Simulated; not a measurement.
Entries from a set of simulations; values are calculated unless marked as measured. Some values are withheld and marked by numbers in brackets.

### Work function of Ni(111): what the settings cost and change

The cell holds 7 atoms: 7 Ni. Cell: a = 2.489 Å, b = 2.489 Å, c = 30.194 Å, α = 90.0°, β = 90.0°, γ = 60.0°. Vacuum lies along c.

```xyz
7
Lattice="2.4890 0.0000 0.0000 1.2445 2.1556 0.0000 0.0000 0.0000 30.1936" Properties=species:S:1:pos:R:3
Ni    0.0000    0.0000    9.0000
Ni    1.2445    0.7185   11.0323
Ni    2.4890    1.4370   13.0645
Ni    0.0000    0.0000   15.0968
Ni    1.2445    0.7185   17.1291
Ni    2.4890    1.4370   19.1614
Ni    0.0000    0.0000   21.1936
```

| Quantity | Value |
| --- | --- |
| method | plane-wave DFT, PBE, built-in PAW |
| program | unnamed code |
| settings of one run | metal Ni, face 111, setting cutoff 200 eV, starting moments 0.7 0.7 0.7 0.7 0.7 0.7 0.7 μB |
| cost | 13 runs, 42 min in all on 4 threads of Arm Neoverse N1, shared host (the runs of this entry) |
| notes | The program’s warnings: cutoff below recommended, model core unresolved on the dense grid and vacuum density over bound. The program marks the value as in doubt in “cutoff 200 eV”. The ladder’s slabs use the tabulated experimental lattice constant (two decimals; a low-temperature value for the alkali metals). |
| work function, cutoff 200 eV | [1] |
| work function, cutoff 420 eV | 5.066 eV |
| work function, cutoff 600 eV | 5.065 eV |
| work function, Gaussian smearing 0.05 eV | 5.042 eV |

Fill in the bracketed values.

[1] work function, cutoff 200 eV (Ni(111)): 5.950 eV. The run at the highest cutoff gives 5.07 eV, and the settings tried spread the value from 5.04 to 5.95 eV.

[Logs are printed without paths, hosts, clocks, repeated set-up lines and the standing remarks that a program may print on its own settings, such as how far it seeks lower states.]

[Hosts, paths, dates, database ids (printed as entryN), source tags and the programs' standing remarks are cut or masked in the printed files.]

[Maps of the electrostatic potential energy from the program leave out the sawtooth potential of an applied field or a dipole correction, so their vacuum need not be flat; planar profiles and work functions include it.]
